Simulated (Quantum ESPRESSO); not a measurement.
# CO2 (invented, CdI2 type): band edges, effective masses and transport, part 4 of 6

Wanted: the gap, valleys, effective masses and constant-relaxation-time transport of CO2 (invented, CdI2 type).

Quantum ESPRESSO 7.5; DFT PBEsol, scalar-relativistic, plane waves, GBRV ultrasoft pseudopotentials.

So far, gap on the ground-state mesh (eV): step 2 (a first look on a coarse mesh) 4.61; step 3 (relaxing the structure) 4.79. The relaxed cell has a = 2.348, c = 5.104 Å (conventional setting).

## 5. Band mesh and path

A mesh of 18×18×8 points at fixed density shows where the extrema lie and feeds the interpolation.

The input, nscf.in:

```
&CONTROL
  verbosity = 'high'
  calculation = 'nscf'
  prefix      = 'x'
  outdir      = './tmp'
  pseudo_dir  = './pseudo'
/
&SYSTEM
  nbnd = 17
  ibrav       = 0
  nat         = 3
  ntyp        = 2
  ecutwfc     = 45.0
  ecutrho     = 270.0
  occupations = 'fixed'
/
&ELECTRONS
  diago_full_acc = .true.
  diago_thr_init = 1.0d-9
  conv_thr         = 1.0d-12
  mixing_beta      = 0.7
  electron_maxstep = 100
/
ATOMIC_SPECIES
 C      12.0110  C.upf
 O      15.9990  O.upf
CELL_PARAMETERS angstrom
     2.348070461    0.000000000    0.000000000
    -1.174035231    2.033488669    0.000000000
     0.000000000    0.000000000    5.103641151
ATOMIC_POSITIONS crystal
 C      0.000000000   0.000000000   0.000000000
 O      0.333333333   0.666666667   0.171556534
 O      0.666666667   0.333333333   0.828443466
K_POINTS automatic
 18 18 8 0 0 0
```

Started as:

```
OMP_NUM_THREADS=1 mpirun -n 4 pw.x -nk 4 -in nscf.in > nscf.out
```

The log of the run:

```text
[banner, memory and clock lines left out]
Program PWSCF v.7.5

     Atomic positions and unit cell read from directory:
     ./tmp/x.save/

     Message from routine setup:
     using ibrav=0 with symmetry is DISCOURAGED, use correct ibrav instead

     G-vector sticks info

     bravais-lattice index     =            0
     lattice parameter (alat)  =       4.4372  a.u.
     unit-cell volume          =     164.4484 (a.u.)^3
     number of atoms/cell      =            3
     number of atomic types    =            2
     number of electrons       =        16.00
     number of Kohn-Sham states=           17
     kinetic-energy cutoff     =      45.0000  Ry
     charge density cutoff     =     270.0000  Ry
     Exchange-correlation= SLA  PW   PSX  PSC
                           (   1   4  10   8   0   0   0)

     celldm(1)=   4.437210  celldm(2)=   0.000000  celldm(3)=   0.000000
     celldm(4)=   0.000000  celldm(5)=   0.000000  celldm(6)=   0.000000

     crystal axes: (cart. coord. in units of alat)
               a(1) = (   1.000000   0.000000   0.000000 )
               a(2) = (  -0.500000   0.866025   0.000000 )
               a(3) = (   0.000000   0.000000   2.173547 )

     reciprocal axes: (cart. coord. in units 2 pi/alat)
               b(1) = (  1.000000  0.577350 -0.000000 )
               b(2) = (  0.000000  1.154701  0.000000 )
               b(3) = (  0.000000 -0.000000  0.460077 )

     PseudoPot. # 1 for C  read from file:
     ./pseudo/C.upf
     Pseudo is Ultrasoft + core correction, Zval =  4.0
     Using radial grid of  721 points,  4 beta functions with:
                l(1) =   0
                l(2) =   0
                l(3) =   1
                l(4) =   1
     Q(r) pseudized with  8 coefficients,  rinner =    1.100   1.100   1.100

     PseudoPot. # 2 for O  read from file:
     ./pseudo/O.upf
     Pseudo is Ultrasoft + core correction, Zval =  6.0
     Using radial grid of  737 points,  5 beta functions with:
                l(1) =   0
                l(2) =   0
                l(3) =   1
                l(4) =   1
                l(5) =   2
     Q(r) pseudized with  8 coefficients,  rinner =    0.900   0.900   0.900
                                                       0.900   0.900

     atomic species   valence    mass     pseudopotential
     C                 4.00    12.01100     C ( 1.00)
     O                 6.00    15.99900     O ( 1.00)

     12 Sym. Ops., with inversion, found

   Cartesian axes

     site n.     atom                  positions (alat units)
         1        C      tau(   1) = (   0.0000000   0.0000000   0.0000000  )
         2        O      tau(   2) = (  -0.0000000   0.5773503   0.3728862  )
         3        O      tau(   3) = (   0.5000000   0.2886751   1.8006607  )

   Crystallographic axes

     site n.     atom                  positions (cryst. coord.)
         1        C      tau(   1) = (  0.0000000  0.0000000  0.0000000  )
         2        O      tau(   2) = (  0.3333333  0.6666667  0.1715565  )
         3        O      tau(   3) = (  0.6666667  0.3333333  0.8284435  )

     number of k points=   266
                       cart. coord. in units 2pi/alat
        k(    1) = (   0.0000000   0.0000000   0.0000000), wk =   0.0007716
        k(    2) = (   0.0000000   0.0000000   0.0575097), wk =   0.0015432
        k(    3) = (   0.0000000   0.0000000   0.1150194), wk =   0.0015432
        k(    4) = (   0.0000000   0.0000000   0.1725291), wk =   0.0015432
        k(    5) = (   0.0000000   0.0000000  -0.2300387), wk =   0.0007716
        k(    6) = (   0.0000000   0.0641500   0.0000000), wk =   0.0046296
        [...]

                       cryst. coord.
        k(    1) = (   0.0000000   0.0000000   0.0000000), wk =   0.0007716
        k(    2) = (   0.0000000   0.0000000   0.1250000), wk =   0.0015432
        k(    3) = (   0.0000000   0.0000000   0.2500000), wk =   0.0015432
        k(    4) = (   0.0000000   0.0000000   0.3750000), wk =   0.0015432
        k(    5) = (   0.0000000   0.0000000  -0.5000000), wk =   0.0007716
        k(    6) = (   0.0000000   0.0555556   0.0000000), wk =   0.0046296
        [...]

     Dense  grid:    12357 G-vectors     FFT dimensions: (  24,  24,  54)

     Smooth grid:     6761 G-vectors     FFT dimensions: (  20,  20,  45)

     Dynamical RAM for                 wfc:       0.22 MB

     Dynamical RAM for     wfc (w. buffer):       0.22 MB

     Dynamical RAM for           str. fact:       0.38 MB

     Dynamical RAM for           local pot:       0.00 MB

     Dynamical RAM for          nlocal pot:       0.43 MB

     Dynamical RAM for                qrad:       1.88 MB

     Dynamical RAM for          rho,v,vnew:       1.28 MB

     Dynamical RAM for           G-vectors:       0.76 MB

     Dynamical RAM for          h,s,v(r/c):       0.05 MB

     Dynamical RAM for          <psi|beta>:       0.01 MB

     Dynamical RAM for                 psi:       0.43 MB

     Dynamical RAM for                hpsi:       0.43 MB

     Dynamical RAM for                spsi:       0.43 MB

     Dynamical RAM for      wfcinit/wfcrot:       0.44 MB

     Dynamical RAM for           addusdens:       5.23 MB

     Check: negative core charge=   -0.000004

     The potential is recalculated from file :
     ./tmp/x.save/charge-density

     Starting wfcs are   12 randomized atomic wfcs +    5 random wfcs

     Band Structure Calculation
     Davidson diagonalization with overlap

     Computing kpt #:     1  of    67 on this pool

     Computing kpt #:     2  of    67 on this pool

     Computing kpt #:     3  of    67 on this pool

     Computing kpt #:     4  of    67 on this pool

     Computing kpt #:     5  of    67 on this pool

     Computing kpt #:     6  of    67 on this pool

     Computing kpt #:     7  of    67 on this pool

     Computing kpt #:     8  of    67 on this pool

     Computing kpt #:     9  of    67 on this pool

     Computing kpt #:    10  of    67 on this pool

     Computing kpt #:    11  of    67 on this pool

     Computing kpt #:    12  of    67 on this pool

     Computing kpt #:    13  of    67 on this pool

     Computing kpt #:    14  of    67 on this pool

     Computing kpt #:    15  of    67 on this pool

     Computing kpt #:    16  of    67 on this pool

[...]
Computing kpt #:    60  of    67 on this pool

     Computing kpt #:    61  of    67 on this pool

     Computing kpt #:    62  of    67 on this pool

     Computing kpt #:    63  of    67 on this pool

     Computing kpt #:    64  of    67 on this pool

     Computing kpt #:    65  of    67 on this pool

     Computing kpt #:    66  of    67 on this pool

     Computing kpt #:    67  of    67 on this pool

     ethr =  1.00E-09,  avg # of iterations = 19.7

     End of band structure calculation

          k = 0.0000 0.0000 0.0000 (   825 PWs)   bands (ev):

   -19.9962 -14.4409  -2.2571   2.9669   2.9669   3.7465   4.1851   4.1851
    11.0403  11.0602  11.9187  11.9187  15.9627  25.7887  28.9552  30.2657
    30.7981

          k = 0.0000 0.0000 0.0575 (   843 PWs)   bands (ev):

   -19.9949 -14.4469  -2.2052   2.9666   2.9666   3.6419   4.1854   4.1854
    11.0343  11.1476  11.9177  11.9177  15.9363  25.7239  29.0467  30.3003
    30.7857

          k = 0.0000 0.0000 0.1150 (   855 PWs)   bands (ev):

   -19.9917 -14.4614  -2.0742   2.9663   2.9663   3.3894   4.1863   4.1863
    11.0330  11.3426  11.9159  11.9159  15.8701  25.5849  29.2216  30.4025
    30.7565

          k = 0.0000 0.0000 0.1725 (   842 PWs)   bands (ev):

   -19.9885 -14.4758  -1.9339   2.9661   2.9661   3.1349   4.1872   4.1872
    11.0331  11.5333  11.9143  11.9143  15.8002  25.4646  29.3409  30.5247
    30.7278

     [... levels at further points cut ...]
          k =-0.2778 0.5453-0.1725 (   831 PWs)   bands (ev):

   -14.0594 -13.0785  -7.3655  -3.2804  -2.4337  -1.4256   3.6696   4.2262
    11.6029  14.6070  15.2094  15.4656  22.3708  24.1545  24.8291  26.0581
    26.8288

     highest occupied, lowest unoccupied level (ev):     4.6551    9.4432

     XML data file, pseudopotentials, collected wavefunctions
```

Wall time 5.1 s (4 MPI ranks of Arm Neoverse V2, shared host); peak memory 0.09 GiB.

This step gave:

| Quantity | Value |
| --- | --- |
| gap on the band mesh | 4.788 eV |

## 6. Bands along a path

Eigenvalues along a path through the zone show the dispersion between the points of the mesh.

A path through the symmetry points, for the eye.

bands.in, as its differences from nscf.in of step 5:

```diff
@@ -2,3 +2,3 @@
   verbosity = 'high'
-  calculation = 'nscf'
+  calculation = 'bands'
   prefix      = 'x'
@@ -34,3 +34,12 @@
  O      0.666666667   0.333333333   0.828443466
-K_POINTS automatic
- 18 18 8 0 0 0
+K_POINTS crystal
+ 75
+   0.000000000  0.000000000  0.000000000 1
+   0.062500000  0.000000000  0.000000000 1
+   0.125000000  0.000000000  0.000000000 1
+   0.187500000  0.000000000  0.000000000 1
+   0.250000000  0.000000000  0.000000000 1
+   0.312500000  0.000000000  0.000000000 1
+   0.375000000  0.000000000  0.000000000 1
+   0.437500000  0.000000000  0.000000000 1
+      [... 67 more points cut here ...]
```

Started as:

```
OMP_NUM_THREADS=1 mpirun -n 4 pw.x -nk 4 -in bands.in > bands.out
```

The log of the run:

```text
[banner, memory and clock lines left out]
Program PWSCF v.7.5

     Atomic positions and unit cell read from directory:
     ./tmp/x.save/

     Message from routine setup:
     using ibrav=0 with symmetry is DISCOURAGED, use correct ibrav instead

     G-vector sticks info

     bravais-lattice index     =            0
     lattice parameter (alat)  =       4.4372  a.u.
     unit-cell volume          =     164.4484 (a.u.)^3
     number of atoms/cell      =            3
     number of atomic types    =            2
     number of electrons       =        16.00
     number of Kohn-Sham states=           17
     kinetic-energy cutoff     =      45.0000  Ry
     charge density cutoff     =     270.0000  Ry
     Exchange-correlation= SLA  PW   PSX  PSC
                           (   1   4  10   8   0   0   0)

     celldm(1)=   4.437210  celldm(2)=   0.000000  celldm(3)=   0.000000
     celldm(4)=   0.000000  celldm(5)=   0.000000  celldm(6)=   0.000000

     crystal axes: (cart. coord. in units of alat)
               a(1) = (   1.000000   0.000000   0.000000 )
               a(2) = (  -0.500000   0.866025   0.000000 )
               a(3) = (   0.000000   0.000000   2.173547 )

     reciprocal axes: (cart. coord. in units 2 pi/alat)
               b(1) = (  1.000000  0.577350 -0.000000 )
               b(2) = (  0.000000  1.154701  0.000000 )
               b(3) = (  0.000000 -0.000000  0.460077 )

     PseudoPot. # 1 for C  read from file:
     ./pseudo/C.upf
     Pseudo is Ultrasoft + core correction, Zval =  4.0
     Using radial grid of  721 points,  4 beta functions with:
                l(1) =   0
                l(2) =   0
                l(3) =   1
                l(4) =   1
     Q(r) pseudized with  8 coefficients,  rinner =    1.100   1.100   1.100

     PseudoPot. # 2 for O  read from file:
     ./pseudo/O.upf
     Pseudo is Ultrasoft + core correction, Zval =  6.0
     Using radial grid of  737 points,  5 beta functions with:
                l(1) =   0
                l(2) =   0
                l(3) =   1
                l(4) =   1
                l(5) =   2
     Q(r) pseudized with  8 coefficients,  rinner =    0.900   0.900   0.900
                                                       0.900   0.900

     atomic species   valence    mass     pseudopotential
     C                 4.00    12.01100     C ( 1.00)
     O                 6.00    15.99900     O ( 1.00)

     12 Sym. Ops., with inversion, found

   Cartesian axes

     site n.     atom                  positions (alat units)
         1        C      tau(   1) = (   0.0000000   0.0000000   0.0000000  )
         2        O      tau(   2) = (  -0.0000000   0.5773503   0.3728862  )
         3        O      tau(   3) = (   0.5000000   0.2886751   1.8006607  )

   Crystallographic axes

     site n.     atom                  positions (cryst. coord.)
         1        C      tau(   1) = (  0.0000000  0.0000000  0.0000000  )
         2        O      tau(   2) = (  0.3333333  0.6666667  0.1715565  )
         3        O      tau(   3) = (  0.6666667  0.3333333  0.8284435  )

     number of k points=    75
                       cart. coord. in units 2pi/alat
        k(    1) = (   0.0000000   0.0000000   0.0000000), wk =   0.0266667
        k(    2) = (   0.0625000   0.0360844   0.0000000), wk =   0.0266667
        k(    3) = (   0.1250000   0.0721688   0.0000000), wk =   0.0266667
        k(    4) = (   0.1875000   0.1082532   0.0000000), wk =   0.0266667
        k(    5) = (   0.2500000   0.1443376   0.0000000), wk =   0.0266667
        k(    6) = (   0.3125000   0.1804220   0.0000000), wk =   0.0266667
        [...]

                       cryst. coord.
        k(    1) = (   0.0000000   0.0000000   0.0000000), wk =   0.0266667
        k(    2) = (   0.0625000   0.0000000   0.0000000), wk =   0.0266667
        k(    3) = (   0.1250000   0.0000000   0.0000000), wk =   0.0266667
        k(    4) = (   0.1875000   0.0000000   0.0000000), wk =   0.0266667
        k(    5) = (   0.2500000   0.0000000   0.0000000), wk =   0.0266667
        k(    6) = (   0.3125000   0.0000000   0.0000000), wk =   0.0266667
        [...]

     Dense  grid:    12357 G-vectors     FFT dimensions: (  24,  24,  54)

     Smooth grid:     6761 G-vectors     FFT dimensions: (  20,  20,  45)

     Dynamical RAM for                 wfc:       0.22 MB

     Dynamical RAM for     wfc (w. buffer):       0.22 MB

     Dynamical RAM for           str. fact:       0.38 MB

     Dynamical RAM for           local pot:       0.00 MB

     Dynamical RAM for          nlocal pot:       0.43 MB

     Dynamical RAM for                qrad:       1.88 MB

     Dynamical RAM for          rho,v,vnew:       1.28 MB

     Dynamical RAM for           G-vectors:       0.76 MB

     Dynamical RAM for          h,s,v(r/c):       0.05 MB

     Dynamical RAM for          <psi|beta>:       0.01 MB

     Dynamical RAM for                 psi:       0.43 MB

     Dynamical RAM for                hpsi:       0.43 MB

     Dynamical RAM for                spsi:       0.43 MB

     Dynamical RAM for      wfcinit/wfcrot:       0.44 MB

     Dynamical RAM for           addusdens:       5.23 MB

     Check: negative core charge=   -0.000004

     The potential is recalculated from file :
     ./tmp/x.save/charge-density

     Starting wfcs are   12 randomized atomic wfcs +    5 random wfcs

     Band Structure Calculation
     Davidson diagonalization with overlap

     Computing kpt #:     1  of    19 on this pool

     Computing kpt #:     2  of    19 on this pool

     Computing kpt #:     3  of    19 on this pool

     Computing kpt #:     4  of    19 on this pool

     Computing kpt #:     5  of    19 on this pool

     Computing kpt #:     6  of    19 on this pool

     Computing kpt #:     7  of    19 on this pool

     Computing kpt #:     8  of    19 on this pool

     Computing kpt #:     9  of    19 on this pool

     Computing kpt #:    10  of    19 on this pool

     Computing kpt #:    11  of    19 on this pool

     Computing kpt #:    12  of    19 on this pool

     Computing kpt #:    13  of    19 on this pool

     Computing kpt #:    14  of    19 on this pool

     Computing kpt #:    15  of    19 on this pool

     Computing kpt #:    16  of    19 on this pool

     Computing kpt #:    17  of    19 on this pool

     Computing kpt #:    18  of    19 on this pool

     Computing kpt #:    19  of    19 on this pool

     ethr =  1.00E-09,  avg # of iterations = 20.8

     End of band structure calculation

          k = 0.0000 0.0000 0.0000 (   825 PWs)   bands (ev):

   -19.9962 -14.4409  -2.2571   2.9669   2.9669   3.7465   4.1851   4.1851
    11.0403  11.0602  11.9187  11.9187  15.9627  25.7887  28.9552  30.2657
    30.7981

          k = 0.0625 0.0361 0.0000 (   833 PWs)   bands (ev):

   -19.8943 -14.3618  -2.1987   2.2681   2.6149   3.6962   4.0291   4.3668
    11.2970  11.3516  11.9409  12.0581  16.1219  25.7205  28.2734  28.9511
    31.0146

          k = 0.1250 0.0722 0.0000 (   844 PWs)   bands (ev):

   -19.5903 -14.1313  -2.0480   0.7140   1.9177   3.1390   3.9060   4.5887
    11.2868  11.9497  12.4401  12.6256  16.5500  25.5666  26.3949  28.9015
    31.6491

          k = 0.1875 0.1083 0.0000 (   840 PWs)   bands (ev):

   -19.0899 -13.7729  -2.0037  -0.9697   1.1639   2.0869   3.9951   4.6618
    10.9160  12.5679  12.9681  13.6740  17.1346  24.9331  25.4399  28.7074
    31.1178

     [... levels at further points cut ...]
          k = 0.3333 0.5774 0.0000 (   825 PWs)   bands (ev):

   -13.4866 -13.4866  -7.5565  -2.5223  -2.5223  -2.2697   3.8725   3.8725
    11.5547  15.2492  15.2492  15.3722  22.2933  23.9004  23.9004  28.6240
    28.6240

     XML data file, pseudopotentials, collected wavefunctions
```

Elapsed: 2.1 s, on 4 MPI ranks; peak memory 0.09 GiB.

The electronic bands at the labelled points (eV, zero at the Fermi or highest occupied level of the dense run; v1 is the highest filled band, c1 the lowest empty one):

```csv
point,v4,v3,v2,v1,c1,c2,c3,c4
Γ,-1.69,-0.91,-0.47,-0.47,6.38,6.41,7.26,7.26
halfway,-4.19,-3.57,-0.56,-0.05,5.83,8.33,8.87,9.98
M,-5.59,-3.29,-0.67,-0.43,4.79,8.28,9.97,11.58
halfway,-6.93,-4.22,-1.20,-0.41,6.12,9.69,9.81,11.40
K,-7.18,-6.92,-0.78,-0.78,6.90,10.59,10.59,10.72
halfway,-5.50,-2.60,-1.60,-0.16,6.67,8.20,9.63,10.03
Γ,-1.69,-0.91,-0.47,-0.47,6.38,6.41,7.26,7.26
halfway,-1.69,-1.27,-0.47,-0.47,6.38,6.69,7.26,7.26
A,-1.69,-1.63,-0.47,-0.47,6.38,6.96,7.26,7.26
halfway,-4.19,-3.43,-0.98,-0.06,5.85,8.49,8.87,10.19
L,-5.58,-3.15,-0.68,-0.44,4.81,8.40,9.99,11.07
halfway,-6.96,-4.20,-1.08,-0.37,6.15,9.73,9.75,11.04
H,-7.22,-6.95,-0.67,-0.67,7.04,10.38,10.38,10.66
halfway,-5.30,-2.63,-1.49,-0.48,6.70,8.12,9.53,10.52
A,-1.69,-1.63,-0.47,-0.47,6.38,6.96,7.26,7.26
jump to L,-5.58,-3.15,-0.68,-0.44,4.81,8.40,9.99,11.07
halfway,-5.58,-3.22,-0.67,-0.43,4.80,8.34,9.98,11.32
M,-5.59,-3.29,-0.67,-0.43,4.79,8.28,9.97,11.58
jump to H,-7.22,-6.95,-0.67,-0.67,7.04,10.38,10.38,10.66
halfway,-7.20,-6.94,-0.72,-0.72,6.97,10.49,10.49,10.69
K,-7.18,-6.92,-0.78,-0.78,6.90,10.59,10.59,10.72
```

The electronic bands as a text plot (rows in eV, shown from -8.0 to 7.3 only):

```
    6.9 | ++         ++++++++++  ++++          ++++++++++++   +++
    6.3 |+  +       +          +++++ ++       +           +
    5.7 |    ++    +                   ++    +
    5.0 |      ++++                      ++++              +++
    4.4 |
    3.8 |
    3.1 |
    2.5 |
    1.9 |
    1.2 |
    0.6 |
    0.0 | ******        ****  *     ******    *  ****   **
   -0.7 |***************    *********  ******* **    ************
   -1.3 |  *       **  *   * *   ******       *  *** * ****
   -2.0 |**             *** *  ******               * *   *
   -2.6 | ***              *  *     ***              *  **
   -3.2 |   *   ***                   **  ***              ***
   -3.9 |  * ***   *     **  *       *  **   *      *  *
   -4.5 |    **                        **
   -5.1 |      *    *   *   *            *    *   *****
   -5.8 |   *   ***    ******         **  ***  * ***  *    ***
   -6.4 |    **    * * *                *    *   *
   -7.0 |           ***    *                  * *    *        ***
   -7.7 |      *     *                   *     *
         Γ       M    K        Γ   A       L    H        A|LM|H K
```

On this path the gap is indirect, 4.78 eV, with the valence top between Γ and M and the conduction bottom at M. The least direct gap is 5.22 eV.

[end of part 4 of 6]

[Launcher and loader lines and one remark on files are left out of these logs.]

[Logs are printed without paths, hosts, clocks, repeated set-up lines and the standing remarks that a program may print on its own settings, such as how far it seeks lower states.]

[Hosts, paths, dates, database ids (printed as entryN), source tags and the programs' standing remarks are cut or masked in the printed files.]
